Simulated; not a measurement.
# F on Pt(111): change of the work function, part 2 of 5

Wanted: Δφ(θ) for F/Pt(111), starting from the fcc site.

Plane-wave DFT, PBE-D3(BJ), built-in PAW (the session's first sound run).

So far, work function, upper face (eV): step 2 (the clean slab) 5.68.

## Step 3: The covered slab, k-mesh 4×4×1, coverage 0.111 ML

System of this step: Pt36F (F/Pt(111)). The cell holds 37 atoms: 36 Pt and 1 F. Cell: a = 8.316 Å, b = 8.316 Å, c = 25.907 Å, α = 90.0°, β = 90.0°, γ = 60.0°. Vacuum lies along c.

The clean slab as it ended is repeated in the plane and the adsorbate is set on one face; the cell's size fixes the coverage, and the k-mesh shrinks with it to keep the sampling density about even. Adsorbate and upper layers relax, since the dipole depends on the height.

Input file input.yaml:

```yaml
crystal:
  lattice:
    - [8.3155757468, 1.0e-10, 0.0]
    - [4.1577878733, 7.2014998438, 0.0]
    - [0.0, 0.0, 25.9073964578]
  atoms:
    - { symbol: Pt, position: [0.0, 0.0, 0.3473911404] }
    - { symbol: Pt, position: [0.1111111111, 0.1111111111, 0.4347489364] }
    - { symbol: Pt, position: [0.2222222222, 0.2222222222, 0.5220503955] }
    - { symbol: Pt, position: [0.0, 0.0, 0.6109678141] }
    - { symbol: Pt, position: [0.0, 0.3333333333, 0.3473911404] }
    - { symbol: Pt, position: [0.1111111111, 0.4444444444, 0.4347489364] }
    - { symbol: Pt, position: [0.2222222222, 0.5555555556, 0.5220503955] }
    - { symbol: Pt, position: [0.0, 0.3333333333, 0.6109678141] }
    - { symbol: Pt, position: [0.0, 0.6666666667, 0.3473911404] }
    - { symbol: Pt, position: [0.1111111111, 0.7777777778, 0.4347489364] }
    - { symbol: Pt, position: [0.2222222222, 0.8888888889, 0.5220503955] }
    - { symbol: Pt, position: [0.0, 0.6666666667, 0.6109678141] }
    - { symbol: Pt, position: [0.3333333333, 0.0, 0.3473911404] }
    - { symbol: Pt, position: [0.4444444444, 0.1111111111, 0.4347489364] }
    - { symbol: Pt, position: [0.5555555556, 0.2222222222, 0.5220503955] }
    - { symbol: Pt, position: [0.3333333333, 0.0, 0.6109678141] }
    - { symbol: Pt, position: [0.3333333333, 0.3333333333, 0.3473911404] }
    - { symbol: Pt, position: [0.4444444444, 0.4444444444, 0.4347489364] }
    - { symbol: Pt, position: [0.5555555556, 0.5555555556, 0.5220503955] }
    - { symbol: Pt, position: [0.3333333333, 0.3333333333, 0.6109678141] }
    - { symbol: Pt, position: [0.3333333333, 0.6666666667, 0.3473911404] }
    - { symbol: Pt, position: [0.4444444444, 0.7777777778, 0.4347489364] }
    - { symbol: Pt, position: [0.5555555556, 0.8888888889, 0.5220503955] }
    - { symbol: Pt, position: [0.3333333333, 0.6666666667, 0.6109678141] }
    - { symbol: Pt, position: [0.6666666667, 0.0, 0.3473911404] }
    - { symbol: Pt, position: [0.7777777778, 0.1111111111, 0.4347489364] }
    - { symbol: Pt, position: [0.8888888889, 0.2222222222, 0.5220503955] }
    - { symbol: Pt, position: [0.6666666667, 0.0, 0.6109678141] }
    - { symbol: Pt, position: [0.6666666667, 0.3333333333, 0.3473911404] }
    - { symbol: Pt, position: [0.7777777778, 0.4444444444, 0.4347489364] }
    - { symbol: Pt, position: [0.8888888889, 0.5555555556, 0.5220503955] }
    - { symbol: Pt, position: [0.6666666667, 0.3333333333, 0.6109678141] }
    - { symbol: Pt, position: [0.6666666667, 0.6666666667, 0.3473911404] }
    - { symbol: Pt, position: [0.7777777778, 0.7777777778, 0.4347489364] }
    - { symbol: Pt, position: [0.8888888889, 0.8888888889, 0.5220503955] }
    - { symbol: Pt, position: [0.6666666667, 0.6666666667, 0.6109678141] }
    - { symbol: F, position: [0.1111111111, 0.1111111111, 0.6526088596] }
kpoints:
  mp_grid: { grid: [4, 4, 1] }
hamiltonian:
  xc: pbe
  dispersion: d3bj
scf:
  occupations: { method: fermi_dirac, width: 0.1 }
  convergence: { dr2_threshold: 1.0e-08 }
efield:
  axis: 3
  dipole_correction: true
  ramp_position: 0.97
  ramp_width: 0.06
relax:
  f_tol: 0.02
  max_steps: 60
  constraints:
    - { sites: [0, 1, 4, 5, 8, 9, 12, 13, 16, 17, 20, 21, 24, 25, 28, 29, 32, 33] }
output:
  bader: true
  write_potential: true
  write_density: true
  volumetric_format: npy
```

The run is started by

```sh
$ dft run input.yaml --threads 4 --pin off --max-ram 12288MiB --backend cpu --events-out ev --progress --plain --runs-dir out
```

Numbers of over 12 decimals in the logs are rounded to 6 here.

Log:

```text
[...]
Crystal: 37 atoms, lattice volume = 1551.455 Å³
Basis set: ecut = 420 eV, 30279 PW (Γ), exchange–correlation on 120×120×360 points (8 copies of the dense FFT grid, shifted against one another)
Bands: 393, of which v1, the nominal top of the filled ones, is band 328 counted from 1 (327 counted from 0)
Symmetry: 6 space group operations
[...]
k-points: 4 of 16 (time reversal used)
[...]
SCF iter   1: F=—  HF=-451644.735757 eV  |F-HF|=—  |Δ(HF+E_count)|=         —  Δρ=5.72e-3  dr2=3.65e0  ethr=1.77e-3  p=0.019 e·Å  D=2.16e-3 V/Å  ΔV_dip=-0.06 eV  dr2_dipole=8.14e-1  V_vac-E_F(+/−)=5.14/5.20 eV  ⟨swp⟩=7.0  Hψ=6806  notcnv=0  defer=62
[...]
SCF iter  13: F=-451644.658539 eV  HF=-451644.658539 eV  |F-HF|=9.43e-9  |Δ(HF+E_count)|=   2.68e-8  Δρ=2.38e-7  dr2=1.84e-9  ethr=1.53e-12  p=0.077 e·Å  D=9.02e-3 V/Å  ΔV_dip=-0.23 eV  dr2_dipole=6.97e-11  V_vac-E_F(+/−)=5.42/5.66 eV  ⟨swp⟩=8.8  Hψ=9637  notcnv=0
SCF 1 converged in 13 iterations: F = -451644.658539 eV  dr2 = 1.84e-9
[...]
relax step   1: F+E_penalty+E_count = -451644.65853927 eV  Δ(F+E_penalty+E_count) = +0.000e0 eV  max|allowed force component| = 7.777e0 eV/Å  Δτ_max = 0.0000 Å  (13 SCF iters, accepted)
[...]
SCF iter  13: F=-451646.246074 eV  HF=-451646.246074 eV  |F-HF|=7.86e-9  |Δ(HF+E_count)|=   6.59e-8  Δρ=2.90e-7  dr2=3.28e-9  ethr=1.53e-12  p=0.025 e·Å  D=2.94e-3 V/Å  ΔV_dip=-0.08 eV  dr2_dipole=3.63e-11  V_vac-E_F(+/−)=5.58/5.66 eV  ⟨swp⟩=8.5  Hψ=9492  notcnv=0
SCF 2 converged in 13 iterations: F = -451646.246074 eV  dr2 = 3.28e-9
[...]
relax step   2: F+E_penalty+E_count = -451646.24607375 eV  Δ(F+E_penalty+E_count) = -1.588e0 eV  max|allowed force component| = 2.785e0 eV/Å  Δτ_max = 0.1521 Å  (13 SCF iters, accepted)
SCF iter   1: F=—  HF=-451646.894611 eV  |F-HF|=—  |Δ(HF+E_count)|=         —  Δρ=5.23e-3  dr2=1.44e0  ethr=8.81e-4  p=0.025 e·Å  D=2.94e-3 V/Å  ΔV_dip=-0.08 eV  dr2_dipole=4.28e-1  V_vac-E_F(+/−)=5.59/5.67 eV  ⟨swp⟩=4.8  Hψ=3099  notcnv=0  defer=139
[...]
SCF iter  13: F=-451646.799476 eV  HF=-451646.799476 eV  |F-HF|=9.55e-9  |Δ(HF+E_count)|=   1.05e-7  Δρ=2.57e-7  dr2=3.75e-9  ethr=1.53e-12  p=-0.038 e·Å  D=-4.44e-3 V/Å  ΔV_dip=0.11 eV  dr2_dipole=4.20e-10  V_vac-E_F(+/−)=5.78/5.66 eV  ⟨swp⟩=8.2  Hψ=9307  notcnv=0
SCF 3 converged in 13 iterations: F = -451646.799476 eV  dr2 = 3.75e-9
relax step   3: F+E_penalty+E_count = -451646.79947552 eV  Δ(F+E_penalty+E_count) = -5.534e-1 eV  max|allowed force component| = 1.171e0 eV/Å  Δτ_max = 0.1940 Å  (13 SCF iters, accepted)
[...]
relax step   4: F+E_penalty+E_count = -451646.95939346 eV  Δ(F+E_penalty+E_count) = -1.599e-1 eV  max|allowed force component| = 1.392e-1 eV/Å  Δτ_max = 0.1952 Å  (13 SCF iters, accepted)
[...]
relax step   5: F+E_penalty+E_count = -451646.96814559 eV  Δ(F+E_penalty+E_count) = -8.752e-3 eV  max|allowed force component| = 2.572e-2 eV/Å  Δτ_max = 0.0552 Å  (11 SCF iters, accepted)
SCF iter   1: F=—  HF=-451646.972044 eV  |F-HF|=—  |Δ(HF+E_count)|=         —  Δρ=1.95e-4  dr2=3.03e-3  ethr=1.90e-6  p=-0.125 e·Å  D=-1.46e-2 V/Å  ΔV_dip=0.38 eV  dr2_dipole=1.07e-3  V_vac-E_F(+/−)=6.05/5.67 eV  ⟨swp⟩=2.0  Hψ=2621  notcnv=0  defer=141
[...]
SCF iter   8: F=-451646.968454 eV  HF=-451646.968454 eV  |F-HF|=4.57e-8  |Δ(HF+E_count)|=   1.47e-7  Δρ=4.43e-7  dr2=2.85e-9  ethr=1.53e-12  p=-0.123 e·Å  D=-1.44e-2 V/Å  ΔV_dip=0.37 eV  dr2_dipole=1.91e-12  V_vac-E_F(+/−)=6.05/5.67 eV  ⟨swp⟩=8.0  Hψ=11112  notcnv=0
SCF 6 converged in 8 iterations: F = -451646.968454 eV  dr2 = 2.85e-9
relax step   6: F+E_penalty+E_count = -451646.96845361 eV  Δ(F+E_penalty+E_count) = -3.080e-4 eV  max|allowed force component| = 3.693e-3 eV/Å  Δτ_max = 0.0031 Å  (8 SCF iters, accepted)
NSCF: frozen V_eff on 4 k-points
[...]
WARN: The input density's exchange-correlation potential varies sharply where the density is thin. Do not read a vacuum level from v_tot or v_xc, or from such a field of the output density. On a cell that repeats whose density bears no net charge and no dipole along the vacuum's axis use v_es (v_loc + v_h of the components); under efield.dipole_correction with no amplitude use v_es + v_field, which holds any external [...]
SCF converged after 8 iterations
Free energy (F): -451646.968454 eV
[...]
Internal energy: -451644.979468 eV  (E = F + TS)
E sigma→0 (E₀):  -451645.973961 eV
Entropy (-TS):   -1.988985 eV (-53.756 meV/atom)
Fermi energy:    4.402327 eV
Dipole field:    D = -0.014390 V/Å  (p = -0.123375 e·Å, saw-weighted, corrected)
Work function:   Φ+ = 6.0468 eV   Φ− = 5.6740 eV
[...]
--- Forces (eV/Å), atoms counted from 1 ---
  atom   1  Pt    -0.01591126    -0.00918637    -0.28038352
  atom   2  Pt    -0.00000000     0.00000000     0.18788385
  atom   3  Pt     0.00075175     0.00043402    -0.00193802
  atom   4  Pt     0.00174008     0.00100463     0.00193264
  atom   5  Pt    -0.00000000     0.01837274    -0.28038352
  atom   6  Pt    -0.02814979     0.03075001     0.24734518
  atom   7  Pt     0.00035962    -0.00020763     0.00011262
  atom   8  Pt     0.00000000    -0.00200927     0.00193264
  atom   9  Pt    -0.00869639     0.00502086    -0.31499481
  atom  10  Pt    -0.04070518     0.00900343     0.24734518
  atom  11  Pt     0.00000000    -0.00086805    -0.00193802
  atom  12  Pt    -0.00047658     0.00027515     0.00150917
  atom  13  Pt     0.01591126    -0.00918637    -0.28038352
  atom  14  Pt     0.01255539    -0.03975344     0.24734518
  atom  15  Pt    -0.00000000     0.00041525     0.00011262
  atom  16  Pt    -0.00174008     0.00100463     0.00193264
  atom  17  Pt     0.01547338     0.00893356    -0.29523196
  atom  18  Pt    -0.00000000     0.00000000     0.21008513
  atom  19  Pt    -0.00035962    -0.00020763     0.00011262
  atom  20  Pt     0.00084291     0.00048665     0.00001539
  atom  21  Pt     0.00000000    -0.01786712    -0.29523196
  atom  22  Pt     0.04070518     0.00900343     0.24734518
  atom  23  Pt     0.00118747    -0.00068558    -0.00103573
  atom  24  Pt     0.00000000    -0.00097331     0.00001539
  atom  25  Pt     0.00000000    -0.01004173    -0.31499481
  atom  26  Pt    -0.01255539    -0.03975344     0.24734518
  atom  27  Pt    -0.00075175     0.00043402    -0.00193802
  atom  28  Pt     0.00000000    -0.00055030     0.00150917
  atom  29  Pt    -0.01547338     0.00893356    -0.29523196
  atom  30  Pt     0.02814979     0.03075001     0.24734518
  atom  31  Pt    -0.00000000     0.00137117    -0.00103573
  atom  32  Pt    -0.00084291     0.00048665     0.00001539
  atom  33  Pt     0.00869639     0.00502086    -0.31499481
  atom  34  Pt    -0.00000000    -0.00000000     0.79170885
  atom  35  Pt    -0.00118747    -0.00068558    -0.00103573
  atom  36  Pt     0.00047658     0.00027515     0.00150917
  atom  37  F      0.00000000     0.00000000    -0.00369332
  max |Σ_I F_I| component: 1.30e-5 eV/Å
--- Band table (eV) ---
  k-point 0: bands = [... 324 lower, 4.0094, 4.0094, 4.0286, 4.0566, 4.0566, 4.0882, 4.0882, 4.1125, ... 61 higher]
  k-point 1: bands = [... 324 lower, 4.2416, 4.2459, 4.2795, 4.2968, 4.3885, 4.4087, 4.4483, 4.4778, ... 61 higher]
  k-point 2: bands = [... 324 lower, 4.4036, 4.4058, 4.4172, 4.4229, 4.4719, 4.5056, 4.5472, 4.6796, ... 61 higher]
  k-point 3: bands = [... 324 lower, 4.3276, 4.4220, 4.4680, 4.4913, 4.5102, 4.5208, 4.5313, 4.5851, ... 61 higher]
--- Relaxed structure (6 steps of the walk, 6 accepted, 0 SCFs on fresh bases) ---
  F+E_penalty+E_count = -451646.96845361 eV   max|allowed force component| = 3.693e-3 eV/Å
  atoms:
    - { symbol: Pt, position: [1.1111113280699722e-11, 1.111111328069972e-11, 0.3473911404] }
    - { symbol: Pt, position: [0.111111, 0.111111, 0.4347489364] }
    - { symbol: Pt, position: [0.222189, 0.222189, 0.521527] }
    - { symbol: Pt, position: [-0.00438159, -0.00438159, 0.609751] }
    - { symbol: Pt, position: [1.1111139786024182e-11, 0.333333, 0.3473911404] }
    - { symbol: Pt, position: [0.111111, 0.444444, 0.4347489364] }
    - { symbol: Pt, position: [0.221735, 0.555799, 0.521717] }
    - { symbol: Pt, position: [-0.00438159, 0.342097, 0.609751] }
    - { symbol: Pt, position: [-2.222211303859467e-11, 0.666667, 0.3473911404] }
    - { symbol: Pt, position: [0.111111, 0.777778, 0.4347489364] }
    - { symbol: Pt, position: [0.222189, 0.888955, 0.521527] }
    - { symbol: Pt, position: [0.000581223, 0.666376, 0.611756] }
    - { symbol: Pt, position: [0.333333, 1.1111113280699717e-11, 0.3473911404] }
    - { symbol: Pt, position: [0.444444, 0.111111, 0.4347489364] }
    - { symbol: Pt, position: [0.555799, 0.221735, 0.521717] }
    - { symbol: Pt, position: [0.342097, -0.00438159, 0.609751] }
    - { symbol: Pt, position: [0.333333, 0.333333, 0.3473911404] }
    - { symbol: Pt, position: [0.444444, 0.444444, 0.4347489364] }
    - { symbol: Pt, position: [0.555799, 0.555799, 0.521717] }
    - { symbol: Pt, position: [0.334144, 0.334144, 0.610223] }
    - { symbol: Pt, position: [0.333333, 0.666667, 0.3473911404] }
    - { symbol: Pt, position: [0.444444, 0.777778, 0.4347489364] }
    - { symbol: Pt, position: [0.554696, 0.889318, 0.522827] }
    - { symbol: Pt, position: [0.334144, 0.665046, 0.610223] }
    - { symbol: Pt, position: [0.666667, -2.2222204306928902e-11, 0.3473911404] }
    - { symbol: Pt, position: [0.777778, 0.111111, 0.4347489364] }
    - { symbol: Pt, position: [0.888955, 0.222189, 0.521527] }
    - { symbol: Pt, position: [0.666376, 0.000581223, 0.611756] }
    - { symbol: Pt, position: [0.666667, 0.333333, 0.3473911404] }
    - { symbol: Pt, position: [0.777778, 0.444444, 0.4347489364] }
    - { symbol: Pt, position: [0.889318, 0.554696, 0.522827] }
    - { symbol: Pt, position: [0.665046, 0.334144, 0.610223] }
    - { symbol: Pt, position: [0.666667, 0.666667, 0.3473911404] }
    - { symbol: Pt, position: [0.777778, 0.777778, 0.4347489364] }
    - { symbol: Pt, position: [0.889318, 0.889318, 0.522827] }
    - { symbol: Pt, position: [0.666376, 0.666376, 0.611756] }
    - { symbol: F, position: [0.111111, 0.111111, 0.674426] }
--- Bader charges: 37 sites ---
  site symbol  charge [e]  shift [e]
     0     Pt     -0.0480     0.0000
     1     Pt      0.0515     0.0000
     2     Pt      0.0405     0.0000
     3     Pt      0.1067     0.0002
     4     Pt     -0.0480     0.0000
     5     Pt      0.0498     0.0000
     6     Pt      0.0462     0.0000
     7     Pt      0.1067     0.0002
     8     Pt     -0.0489     0.0000
     9     Pt      0.0498     0.0000
    10     Pt      0.0404     0.0000
    11     Pt     -0.0233     0.0000
    12     Pt     -0.0480     0.0000
    13     Pt      0.0498     0.0000
    14     Pt      0.0462     0.0000
    15     Pt      0.1067     0.0002
    16     Pt     -0.0444     0.0000
    17     Pt      0.0518     0.0000
    18     Pt      0.0462     0.0000
    19     Pt     -0.0326     0.0000
    20     Pt     -0.0444     0.0000
    21     Pt      0.0498     0.0000
    22     Pt      0.0495     0.0000
    23     Pt     -0.0326     0.0000
    24     Pt     -0.0489     0.0000
    25     Pt      0.0498     0.0000
    26     Pt      0.0405     0.0000
    27     Pt     -0.0233     0.0000
    28     Pt     -0.0444     0.0000
    29     Pt      0.0498     0.0000
    30     Pt      0.0495     0.0000
    31     Pt     -0.0326     0.0000
    32     Pt     -0.0489     0.0000
    33     Pt      0.0302     0.0000
    34     Pt      0.0495     0.0000
    35     Pt     -0.0233     0.0000
    36      F     -0.5696     0.0008
  estimated error of the sums over rays = 4.5e-4 e
```

It took 6.2 min on 4 threads of Intel Xeon 6975P-C (Granite Rapids), shared host; peak memory 10 GiB.

This run has no spin polarisation although its electron count is odd.

Step by step:

| step | energy less that of the first step (eV) | largest force component (eV/Å) |
| --- | --- | --- |
| 1 | 0.0000 | 7.7765 |
| 2 | -1.5875 | 2.7846 |
| 3 | -2.1409 | 1.1712 |
| 4 | -2.3009 | 0.1393 |
| 5 | -2.3096 | 0.0257 |
| 6 | -2.3099 | 0.0037 |

Forces are held to the 6 operations that the run works with; a distortion that breaks them can't arise in this run.

The atoms that moved most (Å):

| atom | dx | dy | dz | length |
| --- | --- | --- | --- | --- |
| F37 | 0.000 | 0.000 | 0.565 | 0.565 |
| Pt16 | 0.055 | -0.032 | -0.032 | 0.071 |
| Pt4 | -0.055 | -0.032 | -0.032 | 0.071 |
| Pt8 | 0.000 | 0.063 | -0.032 | 0.071 |
| Pt24 | 0.000 | -0.012 | -0.019 | 0.023 |
| Pt20 | 0.010 | 0.006 | -0.019 | 0.023 |
| Pt32 | -0.010 | 0.006 | -0.019 | 0.023 |
| Pt35 | 0.005 | 0.003 | 0.020 | 0.021 |

The relaxed structure:

```xyz
37
Lattice="8.3156 0.0000 0.0000 4.1578 7.2015 0.0000 0.0000 0.0000 25.9074" Properties=species:S:1:pos:R:3
Pt    0.0000    0.0000    9.0000
Pt    1.3859    0.8002   11.2632
Pt    2.7714    1.6001   13.5114
Pt   -0.0547   -0.0316   15.7971
Pt    1.3859    2.4005    9.0000
Pt    2.7719    3.2007   11.2632
Pt    4.1547    4.0026   13.5163
Pt    1.3859    2.4636   15.7971
Pt    2.7719    4.8010    9.0000
Pt    4.1578    5.6012   11.2632
Pt    5.5437    6.4018   13.5114
Pt    2.7755    4.7989   15.8490
Pt    2.7719    0.0000    9.0000
Pt    4.1578    0.8002   11.2632
Pt    5.5437    1.5968   13.5163
Pt    2.8265   -0.0316   15.7971
Pt    4.1578    2.4005    9.0000
Pt    5.5437    3.2007   11.2632
Pt    6.9327    4.0026   13.5163
Pt    4.1679    2.4063   15.8093
Pt    5.5437    4.8010    9.0000
Pt    6.9296    5.6012   11.2632
Pt    8.3102    6.4044   13.5451
Pt    5.5437    4.7893   15.8093
Pt    5.5437    0.0000    9.0000
Pt    6.9296    0.8002   11.2632
Pt    8.3160    1.6001   13.5114
Pt    5.5437    0.0042   15.8490
Pt    6.9296    2.4005    9.0000
Pt    8.3156    3.2007   11.2632
Pt    9.7015    3.9946   13.5451
Pt    6.9195    2.4063   15.8093
Pt    8.3156    4.8010    9.0000
Pt    9.7015    5.6012   11.2632
Pt   11.0928    6.4044   13.5451
Pt    8.3120    4.7989   15.8490
F     1.3859    0.8002   17.4726
```

Numbers from this step:

* energy at zero smearing: -451645.9740 eV
* work function, upper face: 6.047 eV
* work function, lower face: 5.674 eV
* dipole along the normal: -0.1234 e·Å
* step between the vacuum levels: 0.3728 eV

Running mean over 2.263 Å of the planar mean; the ramp of the sawtooth is left out. Table of electron's electrostatic potential energy less the Fermi level by z:

z (Å), electron's electrostatic potential energy less the Fermi level (eV) and a bar from the least value:
```
      3.5        5.7 #############################
      4.0        5.7 #############################
      4.5        5.7 #############################
      5.0        5.7 #############################
      5.5        5.7 #############################
      6.0        5.6 #############################
      6.5        5.4 #############################
      7.0        4.6 ############################
      7.5        1.2 ######################
      8.0       -5.0 ############
      8.5      -10.0 ####
      9.0      -11.6 #
      9.5      -12.0 #
     10.0      -12.1 
     10.5      -12.1 
     11.0      -12.2 
     11.5      -12.3 
     12.0      -12.3 
     12.5      -12.3 
     13.0      -12.3 
     13.5      -12.2 
     14.0      -12.0 
     14.5      -11.7 #
     15.0      -11.7 #
     15.5      -11.8 #
     16.0      -11.4 ##
     16.5       -8.8 ######
     17.0       -3.0 ###############
     17.5        2.6 ########################
     18.0        4.9 ############################
     18.5        5.6 #############################
     19.0        5.9 ##############################
     19.5        6.0 ##############################
     20.0        6.0 ##############################
     20.5        6.0 ##############################
     21.0        6.0 ##############################
     21.5        6.0 ##############################
     22.0        6.0 ##############################
     22.5        6.0 ##############################
```

The relaxation took 6 steps and lowered the energy by 2.3 eV; the largest force on the free atoms ends at 0.0037 eV/Å.

The covered face has 6.05 eV, +0.37 eV against the clean one; the bare back face has moved by +0.01 eV, a measure of how thin the slab is.

(Part 2 of 5 ends here.)

[Logs are printed without paths, hosts, clocks, repeated set-up lines and the standing remarks that a program may print on its own settings, such as how far it seeks lower states.]

[Hosts, paths, dates, database ids (printed as entryN), source tags and the programs' standing remarks are cut or masked in the printed files.]

[Maps of the electrostatic potential energy from the program leave out the sawtooth potential of an applied field or a dipole correction, so their vacuum need not be flat; planar profiles and work functions include it.]
